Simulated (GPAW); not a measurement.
# Near-edge structure at the Ga K edge of zinc-blende (GaAs)₁₋ₓ(GaP)ₓ at x = 1

What does the Ga K edge look like in zinc-blende (GaAs)₁₋ₓ(GaP)ₓ at x = 1?

Method: X-ray absorption from dipole matrix elements to empty bands, plane-wave PAW LDA, in GPAW 26.7.0.

## 1. The structure

Symmetry: F-43m, No. 216, cubic system. Conventional cell: a = 5.451 Å, b = 5.451 Å, c = 5.451 Å, α = 90.00°, β = 90.00°, γ = 90.00°. Nearest to Ga lie 4 P at 2.36 Å. P has 4 Ga at 2.36 Å nearest. 16-atom zinc-blende cell, 8 of 8 As sites taken by P at random, lattice constants typed for the ends and interpolated (Vegard). Farther neighbours are not listed.

Coordinates:

```xyz
16
Lattice="0.0000 5.4510 5.4510 5.4510 0.0000 5.4510 5.4510 5.4510 0.0000" Properties=species:S:1:pos:R:3 pbc="T T T"
Ga    0.0000    0.0000    0.0000
P     1.3627    1.3627    1.3627
Ga    2.7255    2.7255    0.0000
P     4.0882    4.0882    1.3627
Ga    2.7255    0.0000    2.7255
P     4.0882    1.3627    4.0882
Ga    5.4510    2.7255    2.7255
P     6.8137    4.0882    4.0882
Ga    0.0000    2.7255    2.7255
P     1.3627    4.0882    4.0882
Ga    2.7255    5.4510    2.7255
P     4.0882    6.8137    4.0882
Ga    2.7255    2.7255    5.4510
P     4.0882    4.0882    6.8137
Ga    5.4510    5.4510    5.4510
P     6.8137    6.8137    6.8137
```

## 2. Ground state of the crystal

A plain self-consistent run shows whether there is a gap, which decides the set-up of the core-hole run.

scf.py

```python
import numpy as np
from ase import Atoms
from ase.parallel import parprint, paropen
from gpaw import GPAW, PW, FermiDirac, Mixer, MixerDif, setup_paths
from gpaw.test import gen
setup_paths.insert(0, '.')
gen('Ga', name='nch1s', xcname='LDA', corehole=(1, 0, 0), write_xml=True)
from gpaw.mpi import world
world.barrier()

atoms = Atoms('GaPGaPGaPGaPGaPGaPGaPGaP',
    cell=[[0, 5.451, 5.451],
     [5.451, 0, 5.451],
     [5.451, 5.451, 0]],
    scaled_positions=[[0, 0, 0],
     [0.125, 0.125, 0.125],
     [0, 0, 0.5],
     [0.125, 0.125, 0.625],
     [0, 0.5, 0],
     [0.125, 0.625, 0.125],
     [0, 0.5, 0.5],
     [0.125, 0.625, 0.625],
     [0.5, 0, 0],
     [0.625, 0.125, 0.125],
     [0.5, 0, 0.5],
     [0.625, 0.125, 0.625],
     [0.5, 0.5, 0],
     [0.625, 0.625, 0.125],
     [0.5, 0.5, 0.5],
     [0.625, 0.625, 0.625]],
    pbc=True)
atoms.calc = calc = GPAW(legacy_gpaw=True, mode=PW(400, force_complex_dtype=True), xc='LDA', setups={0: 'nch1s'},
    kpts={'size': (4, 4, 4), 'gamma': True}, occupations=FermiDirac(0.05),
    charge=0, mixer=Mixer(0.1, 5, 50), maxiter=150,
    convergence={'density': 0.0001, 'eigenstates': 1e-6}, txt='scf.txt')
energy = atoms.get_potential_energy() + calc.get_reference_energy()
ef = calc.get_fermi_level()
out = dict(energy=energy, fermi=ef, forces=atoms.get_forces().tolist())
parprint(f'all-electron energy {energy:.4f} eV, Fermi level {ef:.4f} eV')
ev = np.array([[calc.get_eigenvalues(k, s) for k in range(len(calc.get_ibz_k_points()))] for s in range(calc.get_number_of_spins())])
out['homo'], out['lumo'], out['counts'] = ev[ev < ef].max(), ev[ev > ef].min(), sorted(set((ev < ef).sum((0, 2)).tolist()))
out['filled'] = (ev[:, 0] < ef).sum(1).tolist()
import json
with paropen('out.json', 'w') as f:
    json.dump(out, f)
```

Started as:

```sh
OMP_NUM_THREADS=1 mpirun -n 4 gpaw python scf.py
```

Numbers of over 12 decimals in the logs are rounded to 6 here.

The program printed:

```text
Input parameters:
  convergence: {density: 0.0001,
                eigenstates: 1e-06}
  kpts: {gamma: True,
         size: (4, 4, 4)}
  maxiter: 150
  mixer: {backend: pulay,
          beta: 0.1,
          method: separate,
          nmaxold: 5,
          weight: 50}
  mode: {ecut: 400.0,
         force_complex_dtype: True,
         name: pw}
  occupations: {fixmagmom: False,
                name: fermi-dirac,
                width: 0.05}
  setups: {0: nch1s}

Initialize ...

[... PAW data sets ...]

Reference energy: -496645.295276  # eV

Spin-paired calculation

[... convergence settings ...]
Symmetries present (total): 24
  [... symmetry matrices ...]

64 k-points: 4 x 4 x 4 Monkhorst-Pack grid + [1/8,1/8,1/8]
8 k-points in the irreducible part of the Brillouin zone
       k-points in crystal coordinates                weights
   0:     0.00000000    0.00000000    0.00000000          1/64
   1:     0.25000000    0.25000000    0.00000000          6/64
   2:     0.25000000    0.25000000    0.25000000          8/64
   3:     0.50000000    0.25000000   -0.25000000          6/64
   4:     0.50000000    0.25000000    0.25000000         12/64
   5:     0.50000000    0.50000000    0.00000000          3/64
   6:     0.50000000    0.50000000    0.25000000         24/64
   7:     0.50000000    0.50000000    0.50000000          4/64

Wave functions: Plane wave expansion
  Cutoff energy: 400.000 eV
  Number of coefficients (min, max): 5862, 5961
  Pulay-stress correction: 0.000000 eV/Ang^3 (de/decut=0.000000)
  Using FFTW library
  Wavefunction extrapolation:
    Improved wavefunction reuse through dual PAW basis

Occupation numbers: Fermi-Dirac:
  width: 0.0500  # eV

Eigensolver
   Davidson(niter=2)

Densities:
  Coarse grid: 36*36*36 grid
  Fine grid: 72*72*72 grid
  Total Charge: 0.000000

Density mixing:
  Method: separate
  Backend: pulay
  Linear mixing parameter: 0.1
  old densities: 5
  Width of damping distribution: 1.1
  Damping of long wavelength oscillations: 50

[... Hamiltonian set-up ...]
Number of atoms: 16
Number of atomic orbitals: 64
Number of bands in calculation: 43
Number of valence electrons: 64
Bands to converge: occupied

... initialized

Initializing position-dependent things.

Density initialized from atomic densities
Creating initial wave functions:
  43 bands from LCAO basis set

                             P
                    P
                        Ga
                      P
                Ga
             P    Ga       P

         Ga       P    Ga
                    P
              Ga
            P
                Ga
       Ga

Atomic positions and initial magnetic moments

Positions:
   0 Ga     0.000000    0.000000    0.000000    ( 0.0000,  0.0000,  0.0000)
   1 P      1.362750    1.362750    1.362750    ( 0.0000,  0.0000,  0.0000)
   2 Ga     2.725500    2.725500    0.000000    ( 0.0000,  0.0000,  0.0000)
   3 P      4.088250    4.088250    1.362750    ( 0.0000,  0.0000,  0.0000)
   4 Ga     2.725500    0.000000    2.725500    ( 0.0000,  0.0000,  0.0000)
   5 P      4.088250    1.362750    4.088250    ( 0.0000,  0.0000,  0.0000)
   6 Ga     5.451000    2.725500    2.725500    ( 0.0000,  0.0000,  0.0000)
[...]
13 P      4.088250    4.088250    6.813750    ( 0.0000,  0.0000,  0.0000)
  14 Ga     5.451000    5.451000    5.451000    ( 0.0000,  0.0000,  0.0000)
  15 P      6.813750    6.813750    6.813750    ( 0.0000,  0.0000,  0.0000)

Unit cell:
           periodic     x           y           z      points  spacing
  1. axis:    yes    0.000000    5.451000    5.451000    36     0.1748
  2. axis:    yes    5.451000    0.000000    5.451000    36     0.1748
  3. axis:    yes    5.451000    5.451000    0.000000    36     0.1748

  Lengths:   7.708878   7.708878   7.708878
  Angles:   60.000000  60.000000  60.000000

Effective grid spacing dv^(1/3) = 0.1908

iter:   1   -84.482547
iter:   2   -84.009585   -1.59  -0.82
iter:   3   -83.017151   -1.41  -0.88
iter:   4   -82.946350   -2.91  -1.34
iter:   5   -82.942651   -2.17  -1.42
iter:   6   -82.903371   -2.65  -1.75
iter:   7   -82.910599   -3.41  -1.97
iter:   8   -82.882685c  -3.30  -1.91
iter:   9   -82.882778c  -4.37  -2.98
iter:  10   -82.883144c  -4.67  -3.38
iter:  11   -82.882812c  -5.36  -2.88
iter:  12   -82.882930c  -5.81  -3.70
iter:  13   -82.882808c  -5.47  -3.09
iter:  14   -82.882808c  -7.11c -3.98
iter:  15   -82.882808c  -8.03c -4.19c

Converged after 15 iterations.

Dipole moment: (-24.417144, -24.417144, -24.417144) |e|*Ang

Energy contributions relative to reference atoms: (reference = -496645.295276)

Kinetic:       +193.476653
Potential:     -171.275258
External:        +0.000000
XC:            -105.173452
Entropy (-ST):   -0.000000
Local:           +0.089249
SIC:             +0.000000
--------------------------
Free energy:    -82.882808
Extrapolated:   -82.882808

Showing only first 2 kpts
 Kpt  Band  Eigenvalues  Occupancy
  0    30      4.70764    2.00000
  0    31      4.70764    2.00000
  0    32      6.22218    0.00000
  0    33      6.22218    0.00000

  1    30      4.04996    2.00000
  1    31      4.04996    2.00000
  1    32      6.22855    0.00000
  1    33      7.11609    0.00000

Fermi level: 5.43524

Gap: 1.515 eV
Transition (v -> c):
  (s=0, k=0, n=31, [0.00, 0.00, 0.00]) -> (s=0, k=0, n=32, [0.00, 0.00, 0.00])
No difference between direct/indirect transitions

Forces in eV/Ang:
  0 Ga   -0.00000   -0.00000    0.00000
  1 P    -0.00018   -0.00018   -0.00018
  2 Ga    0.00000   -0.00000    0.00001
  3 P     0.00018    0.00018   -0.00018
  4 Ga    0.00000    0.00001    0.00000
  5 P     0.00018   -0.00018    0.00018
  6 Ga   -0.00001    0.00000    0.00000
[...]
13 P     0.00018    0.00018   -0.00018
 14 Ga    0.00000    0.00000    0.00000
 15 P    -0.00018   -0.00018   -0.00018
Scalar-relativistic atomic LDA calculation for Ga (Gallium, Z=31)
Core hole in 1s state (1s occupation: 2.0)
600 radial gridpoints.
|------------------------------------------------|
|------------------------------------------------|
[... the atom generator's iteration count ...]

Energy contributions:
-------------------------
Kinetic:    +1972.184799
XC:           -72.597836
Potential:  -3840.247246
-------------------------
Total:      -1940.660283

state      eigenvalue         ekin         rmax
-----------------------------------------------
1s^2.0 :  -375.030000   481.718074        0.032
2s^2.0 :   -46.288952    91.904266        0.183
2p^6.0 :   -40.360200    89.727351        0.146
3s^2.0 :    -5.415739    20.699600        0.565
3p^6.0 :    -3.626001    18.420027        0.567
3d^10.0:    -0.713236    12.977628        0.531
4s^2.0 :    -0.336865     1.972734        1.883
4p^1.0 :    -0.100461     0.934904        2.519
-----------------------------------------------
(units: Bohr and Hartree)

Generating PAW setup
Kinetic energy of the core from tauc = 1987.570136198629
Cutoffs:
rc(s)=2.200
rc(p)=2.200
rc(d)=2.200
rc(vbar)=1.980
rc(comp)=2.200
rc(nct)=2.200

Kinetic energy of the core states: 1967.304428
Charge: 0.0
Core electrons: 28.0
Valence electrons: 3.0
Pseudo-core charge: 1.942142
Shape function alpha=2.066
Pseudo-electron charge 5.235165
state    eigenvalue         norm
--------------------------------
4s(2) :    -0.336865     1.140380
*s    :     0.663135
4p(1) :    -0.100461     1.012264
*p    :     0.899539
*d    :     0.000000
--------------------------------

Diagonalizing with gridspacing h=0.050

state   all-electron     PAW
-------------------------------
4s:      -0.336865    -0.337024
4p:      -0.100461    -0.100552
*d:                    0.030615
*f:                    0.065359
-------------------------------
all-electron energy -496728.1781 eV, Fermi level 5.4352 eV
```

It took 18 s on 4 MPI ranks of Intel Xeon at 2.60GHz (Ice Lake), shared host; peak memory 0.29 GiB.

The mesh shows a gap of 1.51 eV. The excited electron is kept all the same, so that all members of the series, with or without a gap, are treated alike.

## 3. Cell without a hole, the energy reference

The photon energy needs a difference of total energies, so the cell and mesh of the coming hole run are first run without a hole.

Changes to scf.py since step 2:

```diff
@@ -32,3 +32,3 @@
 atoms.calc = calc = GPAW(legacy_gpaw=True, mode=PW(400, force_complex_dtype=True), xc='LDA', setups={0: 'nch1s'},
-    kpts={'size': (4, 4, 4), 'gamma': True}, occupations=FermiDirac(0.05),
+    kpts={'size': (3, 3, 3), 'gamma': True}, occupations=FermiDirac(0.02),
     charge=0, mixer=Mixer(0.1, 5, 50), maxiter=150,
```

The program printed:

```text
Input parameters:
  convergence: {density: 0.0001,
                eigenstates: 1e-06}
  kpts: {gamma: True,
         size: (3, 3, 3)}
  maxiter: 150
  mixer: {backend: pulay,
          beta: 0.1,
          method: separate,
          nmaxold: 5,
          weight: 50}
  mode: {ecut: 400.0,
         force_complex_dtype: True,
         name: pw}
  occupations: {fixmagmom: False,
                name: fermi-dirac,
[...]
4s(2) :    -0.336865     1.140380
*s    :     0.663135
4p(1) :    -0.100461     1.012264
*p    :     0.899539
*d    :     0.000000
--------------------------------

Diagonalizing with gridspacing h=0.050

state   all-electron     PAW
-------------------------------
4s:      -0.336865    -0.337024
4p:      -0.100461    -0.100552
*d:                    0.030615
*f:                    0.065359
-------------------------------
all-electron energy -496728.0557 eV, Fermi level 5.2194 eV
[key lines of the parts left out:]
Converged after 15 iterations.
Dipole moment: (-24.383076, -24.383076, -24.383076) |e|*Ang
Free energy:    -82.760467
Fermi level: 5.21938
```

Run time: 13 s. Hardware: 4 MPI ranks; peak memory 0.28 GiB.

Reference energy: -496728.056 eV with the cores included.

(Continued in part 2 of 2.)

[Banner, clock and machine lines of the logs are left out without a mark of their own.]

[Logs are printed without paths, hosts, clocks, repeated set-up lines and the standing remarks that a program may print on its own settings, such as how far it seeks lower states.]

[Hosts, paths, dates, database ids (printed as entryN), source tags and the programs' standing remarks are cut or masked in the printed files.]

[Lists of maxima count a maximum above −3 eV only where it reaches 4 % of the highest in the window and stands out from its surroundings by 2 % of it (1.5 % where it reaches 55 %); shoulders and weaker maxima are passed over, and of the rest the first, up to two pre-edge ones and the few strongest are named.]
